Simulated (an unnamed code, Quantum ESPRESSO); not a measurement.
# Mode couplings of IrAu in the L10 ordering in a second program, part 4 of 6

Each step names its level of theory.

So far, highest frequency, solved or plainly interpolated (cm⁻¹): step 4 (phonons and couplings with ph.x: Methfessel–Paxton smearing …) 184. The relaxed cell has a = 2.851, c = 3.951 Å (conventional setting).

The structure was built from a prototype and need not be the compound's stable phase.

## 6. Phonons and couplings with ph.x: Methfessel–Paxton smearing of 0.2 eV (run 2)

Level of this step: DFT PBE, scalar-relativistic, plane waves, GBRV ultrasoft pseudopotentials (Quantum ESPRESSO).

ph.x gives each mode's frequency and linewidth; λ of a mode follows from Gaussian double-delta sums over the k mesh, here at four widths.

File ph.in:

```
phonons and couplings
 &inputph
    prefix='x',
    outdir='./tmp',
    tr2_ph=1.0d-15,
    fildyn='x.dyn',
    fildvscf='dvscf',
    ldisp=.true.,
    nq1=2,
    nq2=2,
    nq3=2,
    electron_phonon='simple',
    el_ph_ngauss=0,
    el_ph_sigma=0.00734986,
    el_ph_nsigma=4,
    alpha_mix(1)=0.5,
    amass(1)=196.9666,
    amass(2)=192.217,
 /
```

Launch:

```bash
OMP_NUM_THREADS=1 mpirun -n 4 ph.x -nk 4 -in ph.in > ph.x.log
```

The log of the run:

```text
[banner, memory and clock lines left out]
Program PHONON v.7.5

     ./tmp/x.save/

     IMPORTANT: XC functional enforced from input :
     Exchange-correlation= PBE
                           (   1   4   3   4   0   0   0)
     Any further DFT definition will be discarded
     Please, verify this is what you really want

     G-vector sticks info

     Check: negative core charge=   -0.000001

     negative rho (up, down):  3.305E-01 0.000E+00
     Reading collected, re-writing distributed wavefunctions in ./tmp/

     Dynamical matrices for ( 2, 2, 2)  uniform grid of q-points
     (   6 q-points):
       N         xq(1)         xq(2)         xq(3)
       1   0.000000000   0.000000000   0.000000000
       2   0.000000000   0.000000000  -0.360883278
       3   0.000000000  -0.500000000   0.000000000
       4   0.000000000  -0.500000000  -0.360883278
       5  -0.500000000  -0.500000000   0.000000000
       6  -0.500000000  -0.500000000  -0.360883278

     Number and degeneracy of irreps per q-point
       N         xq(1)         xq(2)         xq(3)   N irreps
       1   0.000000000   0.000000000   0.000000000       4
        1   1   2   2
       2   0.000000000   0.000000000  -0.360883278       4
        1   2   1   2
       3   0.000000000  -0.500000000   0.000000000       6
     No degeneracy
       4   0.000000000  -0.500000000  -0.360883278       6
     No degeneracy
       5  -0.500000000  -0.500000000   0.000000000       4
        1   1   2   2
       6  -0.500000000  -0.500000000  -0.360883278       4
        1   2   1   2

     Saving dvscf to file. Distribute only q points, not irreducible representations.

     Calculation of q =    0.0000000   0.0000000   0.0000000

     phonons and couplings

     bravais-lattice index     =            6
     lattice parameter (alat)  =       5.3884  a.u.
     unit-cell volume          =     216.7574 (a.u.)^3
     number of atoms/cell      =            2
     number of atomic types    =            2
     kinetic-energy cut-off    =      25.0000  Ry
     charge density cut-off    =     200.0000  Ry
     convergence threshold     =      1.0E-15
     beta                      =       0.5000
     number of iterations used =            4
     Exchange-correlation= PBE
                           (   1   4   3   4   0   0   0)

     celldm(1)=    5.38836  celldm(2)=    0.00000  celldm(3)=    1.38549
     celldm(4)=    0.00000  celldm(5)=    0.00000  celldm(6)=    0.00000

     crystal axes: (cart. coord. in units of alat)
               a(1) = (  1.0000  0.0000  0.0000 )
               a(2) = (  0.0000  1.0000  0.0000 )
               a(3) = (  0.0000  0.0000  1.3855 )

     reciprocal axes: (cart. coord. in units 2 pi/alat)
               b(1) = (  1.0000  0.0000  0.0000 )
               b(2) = (  0.0000  1.0000  0.0000 )
               b(3) = (  0.0000  0.0000  0.7218 )

     Atoms inside the unit cell:

     Cartesian axes

     site n.  atom      mass           positions (alat units)
        1  Au    196.9666   tau(    1) = (    0.00000    0.00000    0.00000  )
        2  Ir    192.2170   tau(    2) = (    0.50000    0.50000    0.69274  )

     Computing dynamical matrix for
                    q = (   0.0000000   0.0000000   0.0000000 )

     17 Sym.Ops. (with q -> -q+G )

     G cutoff =  147.0903  (  10329 G-vectors)     FFT grid: ( 25, 25, 36)
     G cutoff =   73.5451  (   3687 G-vectors)  smooth grid: ( 18, 18, 24)

     number of k points=    60  Methfessel-Paxton smearing, width (Ry)=  0.0147

     PseudoPot. # 1 for Au read from file:
     ./pseudo/Au.upf
     Pseudo is Ultrasoft + core correction, Zval = 11.0
     Using radial grid of  985 points,  7 beta functions with:
                l(1) =   0
                l(2) =   0
                l(3) =   1
                l(4) =   1
                l(5) =   2
                l(6) =   2
                l(7) =   3
     Q(r) pseudized with  6 coefficients,  rinner =    1.900   1.900   1.900
                                                       1.900   1.900   1.900
                                                       1.900

     PseudoPot. # 2 for Ir read from file:
     ./pseudo/Ir.upf
     Pseudo is Ultrasoft + core correction, Zval = 15.0
     Using radial grid of  983 points,  7 beta functions with:
                l(1) =   0
                l(2) =   0
                l(3) =   1
                l(4) =   1
                l(5) =   1
                l(6) =   2
                l(7) =   2
     Q(r) pseudized with  8 coefficients,  rinner =    1.400   1.400   1.400
                                                       1.400   1.400

     Mode symmetry, D_4h(4/mmm) point group:

     Atomic displacements:
     There are    4 irreducible representations

     Representation     1      1 modes -  To be done

     Representation     2      1 modes -  To be done

     Representation     3      2 modes -  To be done

     Representation     4      2 modes -  To be done

     Alpha used in Ewald sum =   1.9000

     negative rho (up, down):  3.305E-01 0.000E+00

     Representation #   1 mode #   1

     Self-consistent Calculation

     Pert. #  1: Fermi energy shift (Ry) =     0.0000E+00     0.0000E+00

      thresh= 1.000E-02 alpha_mix =  0.500 |ddv_scf|^2 =  1.537E-04

     Pert. #  1: Fermi energy shift (Ry) =     0.0000E+00     0.0000E+00

      thresh= 1.240E-03 alpha_mix =  0.500 |ddv_scf|^2 =  3.847E-05

     Pert. #  1: Fermi energy shift (Ry) =     0.0000E+00     0.0000E+00

      thresh= 6.203E-04 alpha_mix =  0.500 |ddv_scf|^2 =  6.609E-08

     Pert. #  1: Fermi energy shift (Ry) =     0.0000E+00     0.0000E+00

      thresh= 2.571E-05 alpha_mix =  0.500 |ddv_scf|^2 =  1.693E-09

     Pert. #  1: Fermi energy shift (Ry) =     0.0000E+00     0.0000E+00

      thresh= 4.115E-06 alpha_mix =  0.500 |ddv_scf|^2 =  1.204E-10

     Pert. #  1: Fermi energy shift (Ry) =     0.0000E+00     0.0000E+00

      thresh= 1.097E-06 alpha_mix =  0.500 |ddv_scf|^2 =  2.650E-12

     Pert. #  1: Fermi energy shift (Ry) =     0.0000E+00     0.0000E+00

      thresh= 1.628E-07 alpha_mix =  0.500 |ddv_scf|^2 =  2.431E-13

     Pert. #  1: Fermi energy shift (Ry) =     0.0000E+00     0.0000E+00

      thresh= 4.931E-08 alpha_mix =  0.500 |ddv_scf|^2 =  4.587E-15

     Pert. #  1: Fermi energy shift (Ry) =     0.0000E+00     0.0000E+00

      thresh= 6.773E-09 alpha_mix =  0.500 |ddv_scf|^2 =  5.245E-16

     End of self-consistent calculation

     Convergence has been achieved

     Representation #   2 mode #   2

     Self-consistent Calculation

     Pert. #  1: Fermi energy shift (Ry) =     0.0000E+00     0.0000E+00

      thresh= 1.000E-02 alpha_mix =  0.500 |ddv_scf|^2 =  3.503E-04

[...]
Using radial grid of  983 points,  7 beta functions with:
[...]
Q(r) pseudized with  8 coefficients,  rinner =    1.400   1.400   1.400
                                                       1.400   1.400

     atomic species   valence    mass     pseudopotential
     Au               11.00   196.96660     Au( 1.00)
     Ir               15.00   192.21700     Ir( 1.00)

     16 Sym. Ops., with inversion, found

   Cartesian axes

     site n.     atom                  positions (alat units)
         1        Au     tau(   1) = (   0.0000000   0.0000000   0.0000000  )
         2        Ir     tau(   2) = (   0.5000000   0.5000000   0.6927448  )

     number of k points=   120  Methfessel-Paxton smearing, width (Ry)=  0.0147

     Number of k-points >= 100: set verbosity='high' to print them.

     Dense  grid:    10329 G-vectors     FFT dimensions: (  25,  25,  36)

     Smooth grid:     3687 G-vectors     FFT dimensions: (  18,  18,  24)

     Check: negative core charge=   -0.000001

     The potential is recalculated from file :
     ./tmp/_ph0/x.q_6/x.save/charge-density

     negative rho (up, down):  3.305E-01 0.000E+00
     Starting wfcs are   21 atomic +    2 random wfcs

     Band Structure Calculation
     Davidson diagonalization with overlap

     ethr =  3.85E-11,  avg # of iterations = 27.4

     End of band structure calculation

     Number of k-points >= 100: set verbosity='high' to print the bands.

     the Fermi energy is    18.8249 ev

     Writing config to output data dir ./tmp/_ph0/x.q_6/x.save/ :
     XML data file

     phonons and couplings

     bravais-lattice index     =            6
     lattice parameter (alat)  =       5.3884  a.u.
     unit-cell volume          =     216.7574 (a.u.)^3
     number of atoms/cell      =            2
     number of atomic types    =            2
     kinetic-energy cut-off    =      25.0000  Ry
     charge density cut-off    =     200.0000  Ry
     convergence threshold     =      1.0E-15
     beta                      =       0.5000
     number of iterations used =            4
     Exchange-correlation= PBE
                           (   1   4   3   4   0   0   0)

     celldm(1)=    5.38836  celldm(2)=    0.00000  celldm(3)=    1.38549
     celldm(4)=    0.00000  celldm(5)=    0.00000  celldm(6)=    0.00000

     crystal axes: (cart. coord. in units of alat)
               a(1) = (  1.0000  0.0000  0.0000 )
               a(2) = (  0.0000  1.0000  0.0000 )
               a(3) = (  0.0000  0.0000  1.3855 )

     reciprocal axes: (cart. coord. in units 2 pi/alat)
               b(1) = (  1.0000  0.0000  0.0000 )
               b(2) = (  0.0000  1.0000  0.0000 )
               b(3) = (  0.0000  0.0000  0.7218 )

     Atoms inside the unit cell:

     Cartesian axes

     site n.  atom      mass           positions (alat units)
        1  Au    196.9666   tau(    1) = (    0.00000    0.00000    0.00000  )
        2  Ir    192.2170   tau(    2) = (    0.50000    0.50000    0.69274  )

     Computing dynamical matrix for
                    q = (  -0.5000000  -0.5000000  -0.3608833 )

     17 Sym.Ops. (with q -> -q+G )

     G cutoff =  147.0903  (  10329 G-vectors)     FFT grid: ( 25, 25, 36)
     G cutoff =   73.5451  (   3687 G-vectors)  smooth grid: ( 18, 18, 24)

     number of k points=   120  Methfessel-Paxton smearing, width (Ry)=  0.0147

     PseudoPot. # 1 for Au read from file:
     ./pseudo/Au.upf
     Pseudo is Ultrasoft + core correction, Zval = 11.0
     Using radial grid of  985 points,  7 beta functions with:
[...]
l(7) =   3
     Q(r) pseudized with  6 coefficients,  rinner =    1.900   1.900   1.900
                                                       1.900   1.900   1.900
                                                       1.900

     PseudoPot. # 2 for Ir read from file:
     ./pseudo/Ir.upf
     Pseudo is Ultrasoft + core correction, Zval = 15.0
     Using radial grid of  983 points,  7 beta functions with:
                l(1) =   0
                l(2) =   0
                l(3) =   1
                l(4) =   1
                l(5) =   1
                l(6) =   2
                l(7) =   2
     Q(r) pseudized with  8 coefficients,  rinner =    1.400   1.400   1.400
                                                       1.400   1.400

     Mode symmetry, D_4h(4/mmm) point group:

     Atomic displacements:
     There are    4 irreducible representations

     Representation     1      1 modes -  To be done

     Representation     2      2 modes -  To be done

     Representation     3      1 modes -  To be done

     Representation     4      2 modes -  To be done

     Alpha used in Ewald sum =   1.9000

     negative rho (up, down):  3.305E-01 0.000E+00

     Representation #   1 mode #   1

     Self-consistent Calculation

[...]
End of self-consistent calculation

     Convergence has been achieved

     Representation #   2 modes #   2   3

     Self-consistent Calculation

[...]
End of self-consistent calculation

     Convergence has been achieved

     Representation #   3 mode #   4

     Self-consistent Calculation

[...]
End of self-consistent calculation

     Convergence has been achieved

     Representation #   4 modes #   5   6

     Self-consistent Calculation

      thresh= 1.000E-02 alpha_mix =  0.500 |ddv_scf|^2 =  3.029E-05

      thresh= 5.504E-04 alpha_mix =  0.500 |ddv_scf|^2 =  3.612E-06

      thresh= 1.901E-04 alpha_mix =  0.500 |ddv_scf|^2 =  1.586E-08

      thresh= 1.259E-05 alpha_mix =  0.500 |ddv_scf|^2 =  2.304E-10

      thresh= 1.518E-06 alpha_mix =  0.500 |ddv_scf|^2 =  3.449E-11

      thresh= 5.873E-07 alpha_mix =  0.500 |ddv_scf|^2 =  2.515E-13

      thresh= 5.015E-08 alpha_mix =  0.500 |ddv_scf|^2 =  4.585E-14

      thresh= 2.141E-08 alpha_mix =  0.500 |ddv_scf|^2 =  2.313E-16

     End of self-consistent calculation

     Convergence has been achieved

     Number of q in the star =    1
     List of q in the star:
          1  -0.500000000  -0.500000000  -0.360883278

     Diagonalizing the dynamical matrix

     q = (   -0.500000000  -0.500000000  -0.360883278 )

 **************************************************************************
     freq (    1) =      -1.375800 [THz] =     -45.891746 [cm-1]
     freq (    2) =       2.243352 [THz] =      74.830170 [cm-1]
     freq (    3) =       2.243352 [THz] =      74.830170 [cm-1]
     freq (    4) =       3.344192 [THz] =     111.550249 [cm-1]
     freq (    5) =       4.355503 [THz] =     145.283955 [cm-1]
     freq (    6) =       4.355503 [THz] =     145.283955 [cm-1]
 **************************************************************************

     Mode symmetry, D_4h(4/mmm) point group:

     freq (   1-   1) =        -45.9  [cm-1]   --> B_2g X_3  M_3
     freq (   2-   3) =         74.8  [cm-1]   --> E_g  X_5  M_5
     freq (   4-   4) =        111.6  [cm-1]   --> A_2u X_4' M_4'
     freq (   5-   6) =        145.3  [cm-1]   --> E_u  X_5' M_5'

     Gaussian Broadening:   0.007 Ry, ngauss=   0
     DOS = 23.491917 states/spin/Ry/Unit Cell at Ef= 18.823425 eV
     double delta at Ef =**********
[...]
Gaussian Broadening:   0.015 Ry, ngauss=   0
     DOS = 23.213135 states/spin/Ry/Unit Cell at Ef= 18.828599 eV
     double delta at Ef =**********
[...]
Gaussian Broadening:   0.022 Ry, ngauss=   0
     DOS = 21.993600 states/spin/Ry/Unit Cell at Ef= 18.832485 eV
     double delta at Ef =929.549307
[...]
lambda(    5)=  0.0450   gamma=   17.95 GHz
     lambda(    6)=  0.0450   gamma=   17.95 GHz

     Gaussian Broadening:   0.029 Ry, ngauss=   0
     DOS = 20.295122 states/spin/Ry/Unit Cell at Ef= 18.837961 eV
     double delta at Ef =794.522009
     lambda(    1)= -1.9683   gamma=   72.20 GHz
     lambda(    2)=  0.3692   gamma=   36.01 GHz
     lambda(    3)=  0.3692   gamma=   36.01 GHz
     lambda(    4)=  0.0603   gamma=   13.07 GHz
     lambda(    5)=  0.0407   gamma=   14.96 GHz
     lambda(    6)=  0.0407   gamma=   14.96 GHz
```

Hardware: 4 MPI ranks of Arm Neoverse V2, shared host.

Numbers from this step:

```
highest frequency, solved or plainly interpolated : 183.9 cm⁻¹
```

As ph.x prints them, no sum rule imposed; at the zone centre the sum is no linewidth. Double-delta sums:

| q1 | q2 | q3 | star | mode | omega (meV) | lambda_q, sigma 0.1 eV | lambda_q, sigma 0.2 eV | lambda_q, sigma 0.3 eV | lambda_q, sigma 0.4 eV | half width at sigma 0.2 (meV) |
| --- | --- | --- | --- | --- | --- | --- | --- | --- | --- | --- |
| 0 | 0 | 0 | 1 | 1 | 0.3557 | 0 | 0 | 0 | 0 | 8.27e-5 |
| 0 | 0 | 0 | 1 | 2 | 0.3557 | 0 | 0 | 0 | 0 | 8.27e-5 |
| 0 | 0 | 0 | 1 | 3 | 0.3819 | 0 | 0 | 0 | 0 | 8.27e-5 |
| 0 | 0 | 0 | 1 | 4 | 14.79 | 0.0627 | 0.0724 | 0.0515 | 0.044 | 0.08486 |
| 0 | 0 | 0 | 1 | 5 | 14.79 | 0.0627 | 0.0724 | 0.0515 | 0.044 | 0.08486 |
| 0 | 0 | 0 | 1 | 6 | 22.31 | 0.0299 | 0.0169 | 0.0107 | 0.0087 | 0.045 |
| 0 | 0 | -0.5 | 1 | 1 | 8.712 | 0.0731 | 0.0621 | 0.0733 | 0.0809 | 0.02527 |
| 0 | 0 | -0.5 | 1 | 2 | 8.712 | 0.0731 | 0.0621 | 0.0733 | 0.0809 | 0.02527 |
| 0 | 0 | -0.5 | 1 | 3 | 10.01 | 0.188 | 0.0848 | 0.0633 | 0.055 | 0.04558 |
| 0 | 0 | -0.5 | 1 | 4 | 10.01 | 0.188 | 0.0848 | 0.0633 | 0.055 | 0.04558 |
| 0 | 0 | -0.5 | 1 | 5 | 14.31 | 0.133 | 0.0811 | 0.0702 | 0.063 | 0.08904 |
| 0 | 0 | -0.5 | 1 | 6 | 16.92 | 0.0164 | 0.0189 | 0.0168 | 0.0155 | 0.02899 |
| 0 | -0.5 | 0 | 2 | 1 | 7.748 | 0.5132 | 0.3917 | 0.3596 | 0.3362 | 0.126 |
| 0 | -0.5 | 0 | 2 | 2 | 9.47 | 0.1975 | 0.128 | 0.1047 | 0.0928 | 0.06154 |
| 0 | -0.5 | 0 | 2 | 3 | 10.85 | 0.4674 | 0.3228 | 0.2656 | 0.2275 | 0.2038 |
| 0 | -0.5 | 0 | 2 | 4 | 13.34 | 0.382 | 0.2022 | 0.1579 | 0.1343 | 0.1927 |
| 0 | -0.5 | 0 | 2 | 5 | 13.98 | 0.0153 | 0.0175 | 0.0253 | 0.0277 | 0.01836 |
| 0 | -0.5 | 0 | 2 | 6 | 19.98 | 0.089 | 0.0431 | 0.029 | 0.0241 | 0.0921 |
| 0 | -0.5 | -0.5 | 2 | 1 | -1.771 | 0 | 0 | 0 | 0 | 0.05372 |
| 0 | -0.5 | -0.5 | 2 | 2 | 8.959 | 0.529 | 0.2513 | 0.196 | 0.1707 | 0.1081 |
| 0 | -0.5 | -0.5 | 2 | 3 | 9.87 | 0.0495 | 0.0409 | 0.04 | 0.0399 | 0.02134 |
| 0 | -0.5 | -0.5 | 2 | 4 | 10.04 | 0.0663 | 0.141 | 0.1751 | 0.1719 | 0.07614 |
| 0 | -0.5 | -0.5 | 2 | 5 | 21.06 | 0.008 | 0.0126 | 0.014 | 0.0137 | 0.02994 |
| 0 | -0.5 | -0.5 | 2 | 6 | 22.8 | 0.0117 | 0.0116 | 0.0138 | 0.014 | 0.03242 |
| -0.5 | -0.5 | 0 | 1 | 1 | 4.11 | 6.116 | 2.881 | 2.292 | 2.059 | 0.2609 |
| -0.5 | -0.5 | 0 | 1 | 2 | 4.11 | 6.116 | 2.881 | 2.292 | 2.059 | 0.2609 |
| -0.5 | -0.5 | 0 | 1 | 3 | 13.34 | 0.1831 | 0.2144 | 0.1911 | 0.1736 | 0.2047 |
| -0.5 | -0.5 | 0 | 1 | 4 | 13.99 | 0.0466 | 0.029 | 0.0244 | 0.0211 | 0.0304 |
| -0.5 | -0.5 | 0 | 1 | 5 | 21.06 | 0.0332 | 0.0217 | 0.0209 | 0.0214 | 0.05153 |
| -0.5 | -0.5 | 0 | 1 | 6 | 21.06 | 0.0332 | 0.0217 | 0.0209 | 0.0214 | 0.05153 |
| -0.5 | -0.5 | -0.5 | 1 | 1 | -5.69 | -9.058 | -3.763 | -2.499 | -1.968 | 0.653 |
| -0.5 | -0.5 | -0.5 | 1 | 2 | 9.278 | 0.3503 | 0.2687 | 0.3356 | 0.3692 | 0.124 |
| -0.5 | -0.5 | -0.5 | 1 | 3 | 9.278 | 0.3503 | 0.2687 | 0.3356 | 0.3692 | 0.124 |
| -0.5 | -0.5 | -0.5 | 1 | 4 | 13.83 | 0.0177 | 0.0457 | 0.0598 | 0.0603 | 0.04686 |
| -0.5 | -0.5 | -0.5 | 1 | 5 | 18.01 | 0.0497 | 0.0483 | 0.045 | 0.0407 | 0.08391 |
| -0.5 | -0.5 | -0.5 | 1 | 6 | 18.01 | 0.0497 | 0.0483 | 0.045 | 0.0407 | 0.08391 |

The value for the highest frequency, solved or plainly interpolated stays at 184 cm⁻¹, as in step 4 (changed since: cutoff 340.142 eV).

(Continued in part 5 of 6.)

[Logs are printed without paths, hosts, clocks, repeated set-up lines and the standing remarks that a program may print on its own settings, such as how far it seeks lower states.]

[Hosts, paths, dates, database ids (printed as entryN), source tags and the programs' standing remarks are cut or masked in the printed files.]
